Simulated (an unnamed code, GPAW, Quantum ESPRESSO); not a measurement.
# Cd6SeS5 (S on 83 % of the Se sites, one arrangement): spectral function in the small cell's zone, part 2 of 3

Aim: the bands of Cd6SeS5 (S on 83 % of the Se sites, one arrangement) unfolded onto the small cell's zone, to see what the second element does to them. Spin–orbit coupling is left out of the bands unless a step names it.

unnamed code, Quantum ESPRESSO 7.5 and GPAW 26.7.0; DFT, LDA, plane-wave PAW, default files, scalar-relativistic (the session's first sound run).

So far. Step 2 (Effective bands): The largest force component on a free atom is 0.029 eV/Å, so the atoms are at rest for these settings too. At the Fermi level the DOS is 0.57 states/eV a cell, a small value. Step 3 (Quantum ESPRESSO: self-consistent run): The run ends at a pressure of -6.28 GPa, with forces up to 0.034 eV/Å.

The structure was built from a prototype and need not be the compound's stable phase.

### 5. Quantum ESPRESSO: bands

The bands are solved at chosen points on the fixed potential, and their plane-wave coefficients give each state's weight in the small cell's zone.

Input file bands.in:

```
&control
  calculation = 'bands'
  prefix = 'pes'
  outdir = './tmp'
  pseudo_dir = './pp'
  verbosity = 'high'
/
&system
  ibrav = 0
  nat = 12
  ntyp = 3
  ecutwfc = 40.0
  ecutrho = 200.0
  occupations = 'smearing'
  nbnd = 68
  smearing = 'fd'
  degauss = 0.00367
/
&electrons
  conv_thr = 7.2e-08
  mixing_beta = 0.5
  electron_maxstep = 120
  diago_full_acc = .true.
/
ATOMIC_SPECIES
Cd 112.4140 cd_lda_v1.uspp.F.UPF
S 32.0600 s_lda_v1.4.uspp.F.UPF
Se 78.9710 se_lda_v1.uspp.F.UPF
CELL_PARAMETERS angstrom
 2.768333250 -2.768333250 -5.536666500
 2.768333250 5.536666500 2.768333250
 2.768333250 -2.768333250 5.536666500
ATOMIC_POSITIONS crystal
Cd 0.658375906 0.333333333 0.002177655
Cd 0.490018059 -0.008946600 0.497358827
Cd 0.832297993 0.675613267 0.497358827
Cd 0.001035341 -0.008946600 0.002641173
Cd 0.343315274 0.675613267 0.002641173
Cd 0.174957428 0.333333333 0.497822345
S 0.749763082 -0.000473836 0.250000000
S 0.583018901 0.666037803 0.750000000
Se 0.916666667 0.333333333 0.750000000
S 0.083570251 0.667140503 0.250000000
S 0.416666667 0.333333333 0.250000000
S 0.250314432 0.000628864 0.750000000
K_POINTS crystal
41
 0.00000000 0.00000000 0.00000000 1
 -0.05000000 0.10000000 -0.05000000 1
 -0.10000000 0.20000000 -0.10000000 1
 -0.15000000 0.30000000 -0.15000000 1
 -0.20000000 0.40000000 -0.20000000 1
 -0.25000000 0.50000000 -0.25000000 1
 ! [... 33 more points ...]
 -0.37500000 0.12500000 -0.37500000 1
 -0.43750000 0.06250000 -0.43750000 1
```

Run with:

```bash
OMP_NUM_THREADS=1 mpirun -n 8 pw.x -nk 8 -in bands.in > bands.out
```

A(k,E), total over k along the path and E. Zero: Fermi level.

Ten even steps from '0' (0.0 eV⁻¹) to '9' (7.1 eV⁻¹), each cell a mean:
```
000000000000100000000001110000
000100000000001000001110011000
001100000001000100010000000100
010010000010000000000000000000
000000000100000000000000000010
100000001000000011000000000000
100001110000010001000131000000
100000010000101111133212100001
543100000001000234310000100000
011330000110001000000000010000
001013332000010000100000000013
000100001000100100010000011230
000010000101001000000000003200
000001001231110000000000001110
000000111000100000000100010001
000000000000000000000022100000
000000000000000000000000000000
000000000000000000000000000000
000000121000000000000000000112
111125544443321111111223344344
999985445666789999999877766654
000000000000000000000010000000
```
Columns: k along the path (Å⁻¹) from 0 to 5.09 (not evenly spaced); rows upwards: E (eV) from -8.7 to 3.7.

Peaks of A(k,E) at the labelled points: for each region the eleven nearest the zero at most, each over 6 % of that point's highest, and the highest may be left out; weight and spread sum the levels within three half widths or 0.3 eV, so near peaks share levels. Peaks of the spectral function:

```csv
point,weight on,E (eV),A (1/eV),weight near the peak,rms spread of levels (eV)
Γ,total,-7.78,19.04,4.955,0.022
Γ,total,-0.9,9.748,2.972,0.063
Γ,total,0.28,4.025,0.997,0
X,total,-7.94,4.666,2.038,0.125
X,total,-7.68,6.097,4.004,0.167
X,total,-7.54,8.75,2.98,0.076
X,total,-6.9,4.088,0.98,0
X,total,-4.4,3.898,0.974,0.004
X,total,-2.3,7.888,1.989,0.011
X,total,-0.32,3.959,1,0.01
U,total,-7.88,8.089,3.04,0.105
U,total,-7.64,6.692,3.976,0.137
U,total,-7.16,4.174,0.989,0.03
U,total,-3.76,6.917,1.978,0.043
U,total,-1.58,3.876,0.982,0.011
U,total,1.62,3.902,0.992,0
K,total,-7.88,8.238,3.117,0.107
K,total,-7.64,6.626,3.981,0.138
K,total,-7.18,4.079,0.993,0.03
K,total,-3.78,7.282,1.986,0.024
K,total,-1.58,3.906,0.978,0.005
K,total,1.6,3.92,0.995,0
L,total,-8.06,10.82,3.006,0.04
L,total,-7.6,8.031,2.049,0.047
L,total,-5.08,3.975,0.996,0
L,total,-0.14,7.767,1.961,0.005
L,total,2.98,2.383,0.989,0.073
L,total,3.1,2.512,0.989,0.073
W,total,-7.78,9.217,4.011,0.144
W,total,-7.54,4.898,3.018,0.121
W,total,-7.08,4.111,0.983,0.021
W,total,-3.38,8.201,2.97,0.109
W,total,-3.14,4.788,2.978,0.111
W,total,2.98,3.667,0.983,0.041
```

Levels are drawn here with a half width of 0.08 eV, so heights of A(k,E) don't compare between steps with other widths.

### 6. GPAW, plane waves

This step: DFT, LDA, PAW datasets of GPAW, plane waves, scalar-relativistic (GPAW 26.7.0).

GPAW, with its own PAW datasets and plane waves, is a further check on the main run's cell.

Input file run.py:

```python
import json
import numpy as np
from ase import Atoms
from ase.parallel import paropen
from gpaw import GPAW, PW, FermiDirac, Mixer, MixerDif, setup_paths

atoms = Atoms(['Cd', 'Cd', 'Cd', 'Cd', 'Cd', 'Cd', 'S', 'S', 'Se', 'S', 'S', 'S'],
              cell=[[2.768333, -2.768333, -5.536666], [2.768333, 5.536666, 2.768333], [2.768333, -2.768333, 5.536666]],
              scaled_positions=[[0.658376, 0.333333, 0.002178], [0.490018, -0.008947, 0.497359], [0.832298, 0.675613, 0.497359], [0.001035, -0.008947, 0.002641], [0.343315, 0.675613, 0.002641], [0.174957, 0.333333, 0.497822], [0.749763, -0.000474, 0.25], [0.583019, 0.666038, 0.75], [0.916667, 0.333333, 0.75], [0.08357, 0.667141, 0.25], [0.416667, 0.333333, 0.25], [0.250314, 0.000629, 0.75]],
              pbc=(True, True, True))
params = dict(mode=PW(420),
              xc='LDA',
              kpts={'size': (6, 6, 6), 'gamma': True},
              occupations=FermiDirac(0.05),
              nbands=-14,
              maxiter=200,
              txt='gs.txt')
atoms.calc = calc = GPAW(**params)
atoms.get_potential_energy()
ef = calc.get_fermi_level()
nk, ns = len(calc.get_ibz_k_points()), calc.get_number_of_spins()
out = dict(free=atoms.get_potential_energy(force_consistent=True), ef=ef, nel=calc.get_number_of_electrons(), cell=atoms.cell[:], frac=atoms.get_scaled_positions(wrap=False),
           eig=[[calc.get_eigenvalues(k, s) for k in range(nk)] for s in range(ns)], forces=atoms.get_forces(apply_constraint=False))
out['site_potential'] = calc.get_atomic_electrostatic_potentials()
dos = calc.dos(shift_fermi_level=False)
e = ef + np.arange(-30, 12, 0.05)
out['e'], out['dos'] = e - ef, dos.raw_dos(e, width=0.1)
kpts = [[0.0, 0.0, 0.0], [-0.05, 0.1, -0.05], [-0.1, 0.2, -0.1], [-0.15, 0.3, -0.15], ..., [-0.4375, 0.0625, -0.4375]]  # list cut here
bands = calc.fixed_density(kpts=kpts, symmetry='off', txt='bands.txt', convergence={'bands': -3})
out['band_e'] = [[bands.get_eigenvalues(k, s) for k in range(len(kpts))] for s in range(ns)]
bands.write('bands.gpw', mode='all')
with paropen('out.json', 'w') as f:
    json.dump(out, f, default=lambda a: a.tolist())
```

Run with:

```bash
OMP_NUM_THREADS=1 mpirun -n 8 gpaw python run.py > run.log
```

This step gave:

| Quantity | Value |
| --- | --- |
| free energy | -43.17 eV |
| Fermi energy | 5.398 eV |
| DOS at the Fermi level | 0.406 states/eV/cell |

A(k,E), total over k along the path and E. Zero: Fermi level.

Ten even steps from '_' (0.0 eV⁻¹) to '@' (8.0 eV⁻¹), each cell a mean:
```
________________________..____________________....__________
______..____________________..__________......____....______
____....______________..______..______..______________..____
__..____..__________..______________..______________________
________________________________________________________..__
________________..______________..__________________________
..__________....__________..______..______..--..____________
______________..________..__......__..::--::__::__________..
++==--..______________..______..--==--__________..__________
__..__::--________....______..____________________..________
____..__..------::________..________..__________________..--
______..________..______..____..______..__________....::::__
________..________..__..____..______________________--::____
__________..______::--....::________________________......__
____________......________________________..______..______..
____________________________________________::....__________
____________________________________________________________
____________________________________________________________
____________..::..____________________________________....::
______..--++==----====----::..__________..::----====--::----
@@@@%%%%##++======++++****##%%@@@@@@@@@@%%##**********++====
____________________________________________________________
```
Columns: k along the path (Å⁻¹) from 0 to 5.09 (not evenly spaced); rows upwards: E (eV) from -8.7 to 3.7.

Peaks of A(k,E) at the labelled points: for each region the eleven nearest the zero at most, each over 6 % of that point's highest, and the highest may be left out; weight and spread sum the levels within three half widths or 0.3 eV, so near peaks share levels. Peaks of the spectral function:

```csv
point,weight on,E (eV),A (1/eV),weight near the peak,rms spread of levels (eV)
Γ,total,-7.78,29.81,4.939,0.021
Γ,total,-0.9,14.21,2.977,0.063
Γ,total,0.3,6.269,0.996,0
X,total,-7.92,6.632,2.016,0.125
X,total,-7.66,7.637,3.979,0.169
X,total,-7.5,12.99,2.97,0.077
X,total,-6.88,6.381,0.984,0
X,total,-4.4,6.115,0.975,0
X,total,-2.3,12.47,1.99,0.011
X,total,-0.3,6.338,1,0.008
U,total,-7.86,11.36,3.034,0.107
U,total,-7.64,8.137,3.976,0.139
U,total,-7.54,7.924,2.231,0.089
U,total,-7.14,6.291,0.99,0.028
U,total,-3.76,9.724,1.974,0.043
U,total,-1.56,6.006,0.983,0.011
U,total,1.62,6.323,0.993,0
K,total,-7.86,11.78,3.111,0.109
K,total,-7.64,8.286,3.98,0.14
K,total,-7.54,7.457,2.046,0.064
K,total,-7.16,5.848,1.002,0.028
K,total,-3.76,10.1,1.988,0.025
K,total,-1.58,6.237,0.98,0.004
K,total,1.62,6.324,0.995,0
L,total,-8.06,15.33,3.005,0.039
L,total,-7.56,12.08,2.028,0.041
L,total,-5.06,6.213,0.997,0
L,total,-0.14,12.15,1.962,0.005
L,total,2.98,3.358,1.005,0.083
L,total,3.12,3.608,0.993,0.073
W,total,-7.9,7.41,3.017,0.071
W,total,-7.76,13.3,3.99,0.146
W,total,-7.5,6.658,2.943,0.126
W,total,-7.06,6.304,0.985,0.019
W,total,-3.36,12.68,2.972,0.111
W,total,-3.14,6.701,2.981,0.113
W,total,2.98,5.812,0.98,0.04
```

The DOS has structure finer than the step of the table below, so its rows give means over 0.5 eV, whole bins alone (the curve runs from -14.1 to 5.4 eV). Peaks (eV: height): -11.90: 30.4, -7.90: 115.

Table of DOS by E, zero at the Fermi level; means over each step:

E (eV), DOS (states/eV/cell) and a bar:
```
    -13.5          0 
    -13.0          1 
    -12.5          4 ##
    -12.0         18 #########
    -11.5          1 #
    -11.0          0 
    -10.5          0 
    -10.0          0 
     -9.5          0 
     -9.0          0 
     -8.5          0 
     -8.0         60 ##############################
     -7.5         56 ############################
     -7.0          4 ##
     -6.5          0 
     -6.0          0 
     -5.5          0 
     -5.0          2 #
     -4.5          7 ####
     -4.0         10 #####
     -3.5          4 ##
     -3.0          5 ###
     -2.5          7 ####
     -2.0          9 #####
     -1.5          9 ####
     -1.0          9 #####
     -0.5          8 ####
      0.0          2 #
      0.5          1 
      1.0          1 #
      1.5          2 #
      2.0          3 #
      2.5          4 ##
      3.0          6 ###
      3.5          6 ###
      4.0          2 #
      4.5          4 ##
      5.0          5 ##
```

Levels are drawn here with a half width of 0.05 eV, so heights of A(k,E) don't compare between steps with other widths.

### 7. GPAW with atomic orbitals

This step: DFT, LDA, PAW datasets of GPAW, numerical atomic orbitals (LCAO), scalar-relativistic (GPAW 26.7.0).

An atomic-orbital basis pays off in large cells; this run shows what it costs in accuracy.

run.py, as its differences from that of step 6:

```diff
@@ -10,3 +10,3 @@
               pbc=(True, True, True))
-params = dict(mode=PW(420),
+params = dict(mode='lcao',
               xc='LDA',
@@ -16,3 +16,5 @@
               maxiter=200,
-              txt='gs.txt')
+              txt='gs.txt',
+              basis='dzp',
+              h=0.2)
 atoms.calc = calc = GPAW(**params)
@@ -28,3 +30,3 @@
 kpts = [[0.0, 0.0, 0.0], [-0.05, 0.1, -0.05], [-0.1, 0.2, -0.1], [-0.15, 0.3, -0.15], ..., [-0.4375, 0.0625, -0.4375]]  # list cut here
-bands = calc.fixed_density(kpts=kpts, symmetry='off', txt='bands.txt', convergence={'bands': -3})
+bands = calc.fixed_density(kpts=kpts, symmetry='off', txt='bands.txt')
 out['band_e'] = [[bands.get_eigenvalues(k, s) for k in range(len(kpts))] for s in range(ns)]
```

Numbers from this step:

```
free energy            : -39.30 eV
Fermi energy           : 5.416 eV
DOS at the Fermi level : 0.338 states/eV/cell
```

(Continued in part 3 of 3.)

[Logs are printed without paths, hosts, clocks, repeated set-up lines and the standing remarks that a program may print on its own settings, such as how far it seeks lower states.]

[Hosts, paths, dates, database ids (printed as entryN), source tags and the programs' standing remarks are cut or masked in the printed files.]

[Maps of the electrostatic potential energy from the unnamed code leave out the sawtooth potential of an applied field or a dipole correction, so their vacuum need not be flat; work functions include it.]
